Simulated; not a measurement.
# The perfect Al wire of staggered 3-rings

Aim: is the Al wire of staggered 3-rings a metal or a semiconductor?

Program: an electronic-structure code. Level of theory: DFT PBE, plane waves, PAW; relaxation of a wire's period, in the first sound run; inputs show where later runs differ. Results are calculated unless marked as measured.

### 1. The structure

The cell holds 6 atoms: 6 Al. Its edges and angles: a = 10.033 Å, b = 9.600 Å, c = 4.685 Å, α = 90.0°, β = 90.0°, γ = 90.0°. Vacuum lies along a and b. The structure's axis is c.

### 2. Relaxation of atoms and period

Band widths follow the bond lengths, so the wire is relaxed first. The atoms and the third cell vector are free; the box across stays fixed as vacuum. A Fermi-Dirac smearing is set since the result may be a metal. The pressure printed is a third of the stress's trace over the whole box, vacuum included; only the stress along the axis is relaxed.

input.yaml

```yaml
crystal:
  lattice:
    - [10.033, 0.0, 0.0]
    - [0.0, 9.6, 0.0]
    - [0.0, 0.0, 4.6850066894]
  atoms:
    - { symbol: Al, position: [0.419432704, 0.645789288, 0.0] }
    - { symbol: Al, position: [0.419432704, 0.354166667, 0.0] }
    - { symbol: Al, position: [0.661085743, 0.499977978, 0.0] }
    - { symbol: Al, position: [0.33888169, 0.499977978, 0.5] }
    - { symbol: Al, position: [0.58053473, 0.645789288, 0.5] }
    - { symbol: Al, position: [0.58053473, 0.354166667, 0.5] }
kpoints:
  mp_grid: { grid: [1, 1, 18] }
scf:
  occupations: { method: fermi_dirac, width: 0.05 }
hamiltonian:
  xc: pbe
relax:
  cell: { fix: [a, b, alpha, beta, gamma] }
  max_steps: 60
```

Command:

```
$ dft run input.yaml --threads 8 --pin off --max-ram 16384MiB --backend cpu --events-out ev --progress --plain --runs-dir out
```

Numbers of over 12 decimals in the logs are rounded to 6 here.

Output:

```text
Engine: dft, aarch64-unknown-linux-gnu
Pseudopotentials: kind: paw
Pseudopotential: Al, paw, valence charge 3, recommended cutoff 420 eV (normal), Al.paw
Functional definition: PBE
  parameter kappa = 0.804
  parameter beta = 0.066725
  exchange = pbe_x(kappa = kappa, mu = beta*pi^2/3)
  correlation = pbe_c(beta = beta)
Crystal: 6 atoms, lattice volume = 451.245 Å³
Basis set: ecut = 420 eV, 8795 PW (Γ), exchange–correlation on 144×144×64 points (8 copies of the dense FFT grid, shifted against one another)
Bands: 15, of which v1, the nominal top of the filled ones, is band 9 counted from 1 (8 counted from 0)
Symmetry: 8 space group operations
Space group: Pmma (ITA 51), of the structure as read, at distance tolerance 7.7e-5 Å
k-points: 10 of 18
Non-local potential: Al, projectors of the file, l = 0: 2, l = 1: 2, l = 2: 1
PAW form: soft (Blöchl's): semilocal exchange-correlation on the pseudo side does not see the compensation charge
PAW one-centre angular grid: Al, 110 points (default); XC on 64 Gauss nodes
Initial density: superposition of atomic densities (neutral atoms: chi_scale 0, normalization atom), corrected by the library's trained network
Initial wavefunctions: pseudopotential atomic-orbital guess
Functional: x = pbe(κ = 0.804, μ = 0.219515), c = pbe(β = 0.066725)
SCF iter   1: F=—  HF=-3220.038030 eV  |F-HF|=—  |Δ(HF+E_count)|=         —  Δρ=1.27e-3  dr2=1.56e-2  ethr=1.77e-3  ⟨swp⟩=9.3  Hψ=1171  notcnv=0
preconditioner: auto → LDOS  [insulator: Δε(μ)=0.209 eV  Ē_g=5.066 eV  σ=0.050 eV  W_gap=0.78  n_scr=30 (ndim 8)  ℏωp=7.4 eV  f_vac=0.424  D(μ)=1.47/eV (n_scr^D=4)  ε∞_Penn≈3.1  β→1.0]
SCF iter   2: F=—  HF=-3220.039018 eV  |F-HF|=—  |Δ(HF+E_count)|=   9.88e-4  Δρ=4.49e-4  dr2=2.81e-3  ethr=8.64e-5  ⟨swp⟩=2.0  Hψ=376  notcnv=0  defer=4
SCF iter   3: F=—  HF=-3220.038897 eV  |F-HF|=—  |Δ(HF+E_count)|=   1.21e-4  Δρ=1.49e-4  dr2=3.80e-4  ethr=1.56e-5  ⟨swp⟩=2.2  Hψ=233  notcnv=0  defer=4
SCF iter   4: F=—  HF=-3220.038864 eV  |F-HF|=—  |Δ(HF+E_count)|=   3.34e-5  Δρ=3.27e-5  dr2=1.22e-5  ethr=2.11e-6  ⟨swp⟩=2.2  Hψ=225  notcnv=0  defer=4
SCF iter   5: F=—  HF=-3220.038953 eV  |F-HF|=—  |Δ(HF+E_count)|=   8.96e-5  Δρ=6.18e-6  dr2=5.29e-7  ethr=6.78e-8  ⟨swp⟩=2.2  Hψ=244  notcnv=0  defer=4
SCF iter   6: F=-3220.038953 eV  HF=-3220.038953 eV  |F-HF|=4.27e-10  |Δ(HF+E_count)|=   9.81e-8  Δρ=6.60e-7  dr2=4.41e-9  ethr=5.56e-10  ⟨swp⟩=5.1  Hψ=564  notcnv=0
SCF 1 converged in 6 iterations: F = -3220.038953 eV  dr2 = 4.41e-9
  greatest PAW one-centre occupation: 0.497 electrons in one spin orbital (limit 2), on the Al atom at site 5 (counted from 0), in its partial waves of l = 0
relax step   1: F+E_penalty+E_count = -3220.03895343 eV  Δ(F+E_penalty+E_count) = +0.000e0 eV  max|allowed force component| = 4.769e-2 eV/Å  Δτ_max = 0.0000 Å  P = -1.232 GPa  Ω = 451.245 Å³  fix = [a, b, alpha, beta, gamma]  reactions: a -0.248, b -0.278 GPa  (6 SCF iters, dr2 threshold 1.00e-7 eV, accepted)
Crystal: 6 atoms, lattice volume = 429.221 Å³
Basis set: ecut = 420 eV, 8415 PW (Γ), exchange–correlation on 144×144×64 points (8 copies of the dense FFT grid, shifted against one another)
Initial density: handed on by an earlier stage of this run
Initial wavefunctions: those handed on with the density
iter 1 solved again at ethr=5.34e-4 eV; its pass at ethr=3.10e-3 eV (dr2=9.61e-2 eV) is discarded
SCF iter   1: F=—  HF=-3220.352454 eV  |F-HF|=—  |Δ(HF+E_count)|=         —  Δρ=2.12e-3  dr2=1.02e-1  ethr=5.34e-4  ⟨swp⟩=1.2  Hψ=1187  notcnv=0
preconditioner: auto → LDOS  [insulator: Δε(μ)=0.122 eV  Ē_g=5.240 eV  σ=0.050 eV  W_gap=0.54  n_scr=30 (ndim 8)  ℏωp=7.6 eV  f_vac=0.423  D(μ)=2.64/eV (n_scr^D=8)  ε∞_Penn≈3.1  β→1.0]
SCF iter   2: F=—  HF=-3220.332849 eV  |F-HF|=—  |Δ(HF+E_count)|=   1.96e-2  Δρ=1.68e-3  dr2=4.93e-2  ethr=5.34e-4  ⟨swp⟩=3.0  Hψ=297  notcnv=0
SCF iter   3: F=—  HF=-3220.326802 eV  |F-HF|=—  |Δ(HF+E_count)|=   6.05e-3  Δρ=2.18e-4  dr2=1.06e-3  ethr=2.74e-4  ⟨swp⟩=2.2  Hψ=270  notcnv=0
SCF iter   4: F=—  HF=-3220.326617 eV  |F-HF|=—  |Δ(HF+E_count)|=   1.86e-4  Δρ=4.63e-5  dr2=1.63e-5  ethr=5.87e-6  ⟨swp⟩=2.1  Hψ=317  notcnv=0
SCF iter   5: F=—  HF=-3220.326796 eV  |F-HF|=—  |Δ(HF+E_count)|=   1.79e-4  Δρ=7.47e-6  dr2=2.41e-7  ethr=3.33e-9  ⟨swp⟩=4.7  Hψ=741  notcnv=0
SCF iter   6: F=-3220.326796 eV  HF=-3220.326796 eV  |F-HF|=5.07e-9  |Δ(HF+E_count)|=   3.49e-7  Δρ=1.42e-6  dr2=1.49e-8  ethr=1.34e-9  ⟨swp⟩=2.9  Hψ=568  notcnv=0
SCF 2 converged in 6 iterations: F = -3220.326796 eV  dr2 = 1.49e-8
relax step   2: F+E_penalty+E_count = -3220.32679596 eV  Δ(F+E_penalty+E_count) = -2.878e-1 eV  max|allowed force component| = 3.876e-2 eV/Å  Δτ_max = 0.0104 Å  P = -0.612 GPa  Ω = 429.221 Å³  energy of the carried Pulay correction = +1.767e-3 eV  fix = [a, b, alpha, beta, gamma]  reactions: a -0.235, b -0.311 GPa  (6 SCF iters, dr2 threshold 6.00e-7 eV, accepted)
Crystal: 6 atoms, lattice volume = 414.317 Å³
Basis set: ecut = 420 eV, 8063 PW (Γ), exchange–correlation on 144×144×64 points (8 copies of the dense FFT grid, shifted against one another)
iter 1 solved again at ethr=2.37e-4 eV; its pass at ethr=3.10e-3 eV (dr2=4.27e-2 eV) is discarded
SCF iter   1: F=—  HF=-3220.406483 eV  |F-HF|=—  |Δ(HF+E_count)|=         —  Δρ=1.48e-3  dr2=4.40e-2  ethr=2.37e-4  ⟨swp⟩=1.4  Hψ=1194  notcnv=0
preconditioner: auto → LDOS  [metal: Δε(μ)=0.038 eV  Ē_g=5.342 eV  σ=0.050 eV  W_gap=0.19  n_scr=30 (ndim 8)  ℏωp=7.7 eV  f_vac=0.430  D(μ)=4.11/eV (n_scr^D=12)  β→1.0]
SCF iter   2: F=—  HF=-3220.393804 eV  |F-HF|=—  |Δ(HF+E_count)|=   1.27e-2  Δρ=9.52e-4  dr2=8.77e-3  ethr=2.37e-4  ⟨swp⟩=2.6  Hψ=278  notcnv=0
SCF iter   3: F=—  HF=-3220.394293 eV  |F-HF|=—  |Δ(HF+E_count)|=   4.89e-4  Δρ=1.60e-4  dr2=7.20e-4  ethr=4.87e-5  ⟨swp⟩=2.1  Hψ=285  notcnv=0
SCF iter   4: F=—  HF=-3220.394190 eV  |F-HF|=—  |Δ(HF+E_count)|=   1.03e-4  Δρ=3.74e-5  dr2=2.22e-5  ethr=4.00e-6  ⟨swp⟩=2.1  Hψ=230  notcnv=0
SCF iter   5: F=—  HF=-3220.394277 eV  |F-HF|=—  |Δ(HF+E_count)|=   8.74e-5  Δρ=6.39e-6  dr2=5.67e-7  ethr=3.33e-9  ⟨swp⟩=4.6  Hψ=730  notcnv=0
SCF iter   6: F=-3220.394278 eV  HF=-3220.394278 eV  |F-HF|=3.74e-9  |Δ(HF+E_count)|=   1.17e-7  Δρ=1.56e-6  dr2=1.79e-8  ethr=3.15e-9  ⟨swp⟩=3.1  Hψ=594  notcnv=0
SCF 3 converged in 6 iterations: F = -3220.394278 eV  dr2 = 1.79e-8
relax step   3: F+E_penalty+E_count = -3220.39427751 eV  Δ(F+E_penalty+E_count) = -6.748e-2 eV  max|allowed force component| = 1.547e-1 eV/Å  Δτ_max = 0.0080 Å  P = +0.108 GPa  Ω = 414.317 Å³  energy of the carried Pulay correction = +3.014e-3 eV  fix = [a, b, alpha, beta, gamma]  reactions: a +0.120, b +0.081 GPa  (6 SCF iters, dr2 threshold 6.00e-7 eV, accepted)
[...]
relax step   4: F+E_penalty+E_count = -3220.39042645 eV  Δ(F+E_penalty+E_count) = +3.851e-3 eV  max|allowed force component| = 8.093e-2 eV/Å  Δτ_max = 0.0519 Å  P = -0.200 GPa  Ω = 408.765 Å³  energy of the carried Pulay correction = +3.489e-3 eV  fix = [a, b, alpha, beta, gamma]  (5 SCF iters, dr2 threshold 6.00e-7 eV, rejected (line search))
[...]
relax step   5: F+E_penalty+E_count = -3220.40403563 eV  Δ(F+E_penalty+E_count) = -9.758e-3 eV  max|allowed force component| = 9.147e-3 eV/Å  Δτ_max = 0.0242 Å  P = -0.106 GPa  Ω = 413.156 Å³  energy of the carried Pulay correction = +3.113e-3 eV  fix = [a, b, alpha, beta, gamma]  reactions: a -0.188, b -0.242 GPa  (8 SCF iters, accepted)
[...]
relax step   6: F+E_penalty+E_count = -3220.40372976 eV  Δ(F+E_penalty+E_count) = +3.059e-4 eV  max|allowed force component| = 3.110e-2 eV/Å  Δτ_max = 0.0133 Å  P = -0.128 GPa  Ω = 414.486 Å³  energy of the carried Pulay correction = +2.999e-3 eV  fix = [a, b, alpha, beta, gamma]  (6 SCF iters, dr2 threshold 3.03e-8 eV, rejected (line search))
[...]
relax step   7: F+E_penalty+E_count = -3220.40436420 eV  Δ(F+E_penalty+E_count) = -3.286e-4 eV  max|allowed force component| = 3.761e-3 eV/Å  Δτ_max = 0.0029 Å  P = -0.135 GPa  Ω = 413.892 Å³  energy of the carried Pulay correction = +3.050e-3 eV  fix = [a, b, alpha, beta, gamma]  reactions: a -0.182, b -0.248 GPa  (7 SCF iters, accepted)
Basis set: ecut = 420 eV, 8063 PW (Γ), exchange–correlation on 144×144×60 points (8 copies of the dense FFT grid, shifted against one another)
Initial wavefunctions: pseudopotential atomic-orbital guess (no wavefunctions were taken with the density)
iter 1 solved again at ethr=1.06e-6 eV; its pass at ethr=3.10e-3 eV (dr2=1.91e-4 eV) is discarded
SCF iter   1: F=—  HF=-3220.402821 eV  |F-HF|=—  |Δ(HF+E_count)|=         —  Δρ=2.39e-5  dr2=2.20e-7  ethr=1.06e-6  ⟨swp⟩=3.5  Hψ=1561  notcnv=0
eigensolver tolerance schedule: the retry pair's looser diagonalisation over-reported the residual by 867.12 of it (diagonalisation noise at 0.42 of the residual, at the tolerance the schedule requests for it); recorded, not acted on — ethr = c·dr2/N_el stays at c = 1.0e-1
preconditioner: auto → LDOS  [metal: Δε(μ)=0.028 eV  Ē_g=5.244 eV  σ=0.050 eV  W_gap=0.14  n_scr=30 (ndim 8)  ℏωp=7.7 eV  f_vac=0.429  D(μ)=5.24/eV (n_scr^D=22)  β→1.0]
SCF iter   2: F=—  HF=-3220.402954 eV  |F-HF|=—  |Δ(HF+E_count)|=   1.33e-4  Δρ=1.41e-6  dr2=9.69e-9  ethr=1.22e-9  ⟨swp⟩=3.0  Hψ=326  notcnv=0
SCF iter   3: F=—  HF=-3220.402954 eV  |F-HF|=—  |Δ(HF+E_count)|=   6.06e-9  Δρ=3.67e-7  dr2=1.27e-9  ethr=5.38e-11  ⟨swp⟩=2.2  Hψ=243  notcnv=0
SCF iter   4: F=—  HF=-3220.402954 eV  |F-HF|=—  |Δ(HF+E_count)|=  1.68e-10  Δρ=9.33e-8  dr2=1.04e-10  ethr=7.05e-12  ⟨swp⟩=2.5  Hψ=241  notcnv=0
SCF iter   5: F=-3220.402954 eV  HF=-3220.402954 eV  |F-HF|=3.18e-12  |Δ(HF+E_count)|=  1.46e-11  Δρ=3.16e-8  dr2=9.40e-12  ethr=1.00e-12  ⟨swp⟩=5.0  Hψ=527  notcnv=0
SCF 8 converged in 5 iterations: F = -3220.402954 eV  dr2 = 9.40e-12
relax step   8: F+E_penalty+E_count = -3220.40295397 eV  Δ(F+E_penalty+E_count) = +1.410e-3 eV  max|allowed force component| = 3.780e-3 eV/Å  Δτ_max = 0.0000 Å  P = -0.142 GPa  Ω = 413.892 Å³  fix = [a, b, alpha, beta, gamma]  reactions: a -0.187, b -0.253 GPa  stress off target by 1.32e-2 GPa on what of the cell is left free  SCF on the basis re-selected at this cell (its energy is not comparable with the rows above)  (5 SCF iters)
basis re-selected at this cell: Δ(F+E_penalty+E_count) = +1.410e-3 eV, ΔP = -0.007 GPa vs the last step (what re-selecting the basis moved, of the pressure what is left beyond the Pulay correction that the steps carried, after the strain that the cell walked since its last selection, with what the two solves' SCF thresholds leave and, on support functions, any second-order correction that the steps lacked; it is no measure of the basis error at this ecutwfc). The dense FFT grid was sized anew with the basis: this SCF ran on 72×72×30 points, the steps before it on 72×72×32, so part of this shift can come from that change (see relax.cell in the input reference). [rest of the remark cut]
SCF converged after 5 iterations
Free energy (F): -3220.402954 eV
Harris-Foulkes:  -3220.402954 eV  (|F-HF|=3.18e-12)
Internal energy: -3220.365702 eV  (E = F + TS)
E sigma→0 (E₀):  -3220.384328 eV
Entropy (-TS):   -0.037252 eV (-6.209 meV/atom)
Fermi energy:    -1.208228 eV
--- Per-component energies (eV) ---
  E_band       = -84.481263
  E_kinetic    = 120.411413
  E_local      = -765.155064  (includes V_loc(G=0)·N_el)
  E_nonlocal   = 66.364626
  E_hartree    = 337.781335
  E_xc         = -228.061694
  E_vxc        = -159.525191  (∫ρ·V_xc dr)
  E_paw        = -2804.065948  (= ΣΔE_a)
  E_vpaw       = -22.139639  (= ΣTr[D̂ρ^β])
  E_aug_tail   = -0.000012  (compensation charges beyond the density's cutoff)
  E_ewald      = 52.359643
  E_smearing   = -0.037252  (= −TS)
  E_closure    = 0.000000  (closes the sum)
  Σ components = -3220.402954   (vs F -3220.402954, Δ=0.00e0)
--- Forces (eV/Å), atoms counted from 1 ---
  atom   1  Al     0.00377976    -0.00086554    -0.00000000
  atom   2  Al     0.00377976     0.00086554     0.00000000
  atom   3  Al    -0.00369664     0.00000000     0.00000000
  atom   4  Al     0.00369664     0.00000000     0.00000000
  atom   5  Al    -0.00377976    -0.00086554    -0.00000000
  atom   6  Al    -0.00377976     0.00086554     0.00000000
  max |Σ_I F_I| component: 4.34e-19 eV/Å
--- Stress (GPa, compression-positive) ---
       -0.186935       0.000000       0.000000
        0.000000      -0.253076      -0.000000
        0.000000      -0.000000       0.013160
  P = ⅓ Tr σ = -0.1423 GPa (-1.423 kbar)
--- Relaxed structure (7 steps of the walk, 5 accepted, 1 SCFs on fresh bases) ---
  F+E_penalty+E_count = -3220.40295397 eV   max|allowed force component| = 3.780e-3 eV/Å   (the final SCF, on the basis selected at the relaxed cell)
  cell:  # Å, volume = 413.8923 Å³
    - [10.033, 0.0, 0.0]
    - [0.0, 9.6, 0.0]
    - [0.0, 0.0, 4.297197]
  atoms:
    - { symbol: Al, position: [0.418532, 0.648345, 0.0] }
    - { symbol: Al, position: [0.418532, 0.351611, 0.0] }
    - { symbol: Al, position: [0.663899, 0.499978, 0.0] }
    - { symbol: Al, position: [0.336069, 0.499978, 0.5] }
    - { symbol: Al, position: [0.581436, 0.648345, 0.5] }
    - { symbol: Al, position: [0.581436, 0.351611, 0.5] }
```

Wall time 6.8 s (8 threads of Arm Neoverse V2, shared host); peak memory 0.82 GiB.

Step by step:

```tsv
step	energy less that of the first step (eV)	largest force component (eV/Å)	pressure (GPa)	volume (Å³)
1	0.0000	0.0477	-1.23	451.24
2	-0.2878	0.0388	-0.61	429.22
3	-0.3553	0.1547	0.11	414.32
4	-0.3515	0.0809	-0.20	408.77
5	-0.3651	0.0091	-0.11	413.16
6	-0.3648	0.0311	-0.13	414.49
7	-0.3654	0.0038	-0.14	413.89
8*	-0.3640	0.0038	-0.14	413.89
```

Relaxation steps marked * repeat the geometry before them on a plane-wave basis chosen anew for their cell, so energy and pressure can jump there. Relaxation steps 4, 6 were tried and not accepted.

The run keeps the 8 symmetry operations that it works with, so distortions that break them were not tested.

```tsv
cell as run	before	after	change
c (Å)	4.685	4.297	-8.3 %
```

The atoms that moved most (Å, along periodic axes as changes of fractional coordinates times the final cell, across vacuum about the mean position):

```tsv
atom	dx	dy	dz	length
Al3	0.028	0.000	0.000	0.028
Al4	-0.028	0.000	0.000	0.028
Al1	-0.009	0.025	0.000	0.026
Al5	0.009	0.025	0.000	0.026
Al2	-0.009	-0.025	0.000	0.026
Al6	0.009	-0.025	0.000	0.026
```

Final coordinates:

```xyz
6
Lattice="10.0330 0.0000 0.0000 0.0000 9.6000 0.0000 0.0000 0.0000 4.2972" Properties=species:S:1:pos:R:3
Al    4.1991    6.2241    0.0000
Al    4.1991    3.3755    0.0000
Al    6.6609    4.7998    0.0000
Al    3.3718    4.7998    2.1486
Al    5.8335    6.2241    2.1486
Al    5.8335    3.3755    2.1486
```

This step gave:

```yaml
energy_at_zero_smearing: -3220.3843 eV
cell_length_along_the_wire: 4.297 Å
```

The cell's length comes to 4.297 Å with spin left out.

(Continued in part 2 of 3.)

[Logs are printed without paths, hosts, clocks, repeated set-up lines and the standing remarks that a program may print on its own settings, such as how far it seeks lower states.]

[Hosts, paths, dates, database ids (printed as entryN), source tags and the programs' standing remarks are cut or masked in the printed files.]
